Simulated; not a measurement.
Below: the electronic bands of Ge wire along [110], 17 atoms a period, H-terminated.

Computed with an electronic-structure code: DFT r2SCAN, plane waves, PAW; bands of a perfect wire at the PBE geometry; PAW set soft_1. Settings: cutoff 500 eV, 1×1×15 k-mesh, Fermi-Dirac occupations, smearing width 0.05 eV, PAW set soft 1. The program's warnings: k point list ram cut.

Electronic bands along the path, in eV, zero at the Fermi level; v1 is the highest filled band, c1 the lowest empty one:

| point | v4 | v3 | v2 | v1 | c1 | c2 | c3 | c4 |
| --- | --- | --- | --- | --- | --- | --- | --- | --- |
| Γ | -1.63 | -1.62 | -1.28 | -0.85 | 0.87 | 0.91 | 0.97 | 1.10 |
| halfway | -2.14 | -1.99 | -1.96 | -1.83 | 1.91 | 1.93 | 1.96 | 2.07 |
| Z | -2.54 | -2.46 | -2.42 | -2.40 | 1.50 | 1.66 | 1.82 | 1.85 |

Q: What does this show?

The 250 valence electrons fill 125 bands exactly, which allows a gap. The path shows a direct gap of 1.71 eV (valence top at Γ, conduction bottom at Γ).

Measured cost: 12 min on 4 threads of Arm Neoverse V2, shared host (SCF and bands, r2SCAN, Ge17H12, 29 atoms, k-mesh 1×1×15, cutoff 500 eV).

[Hosts, paths, dates, database ids (printed as entryN), source tags and the programs' standing remarks are cut or masked in the printed files.]
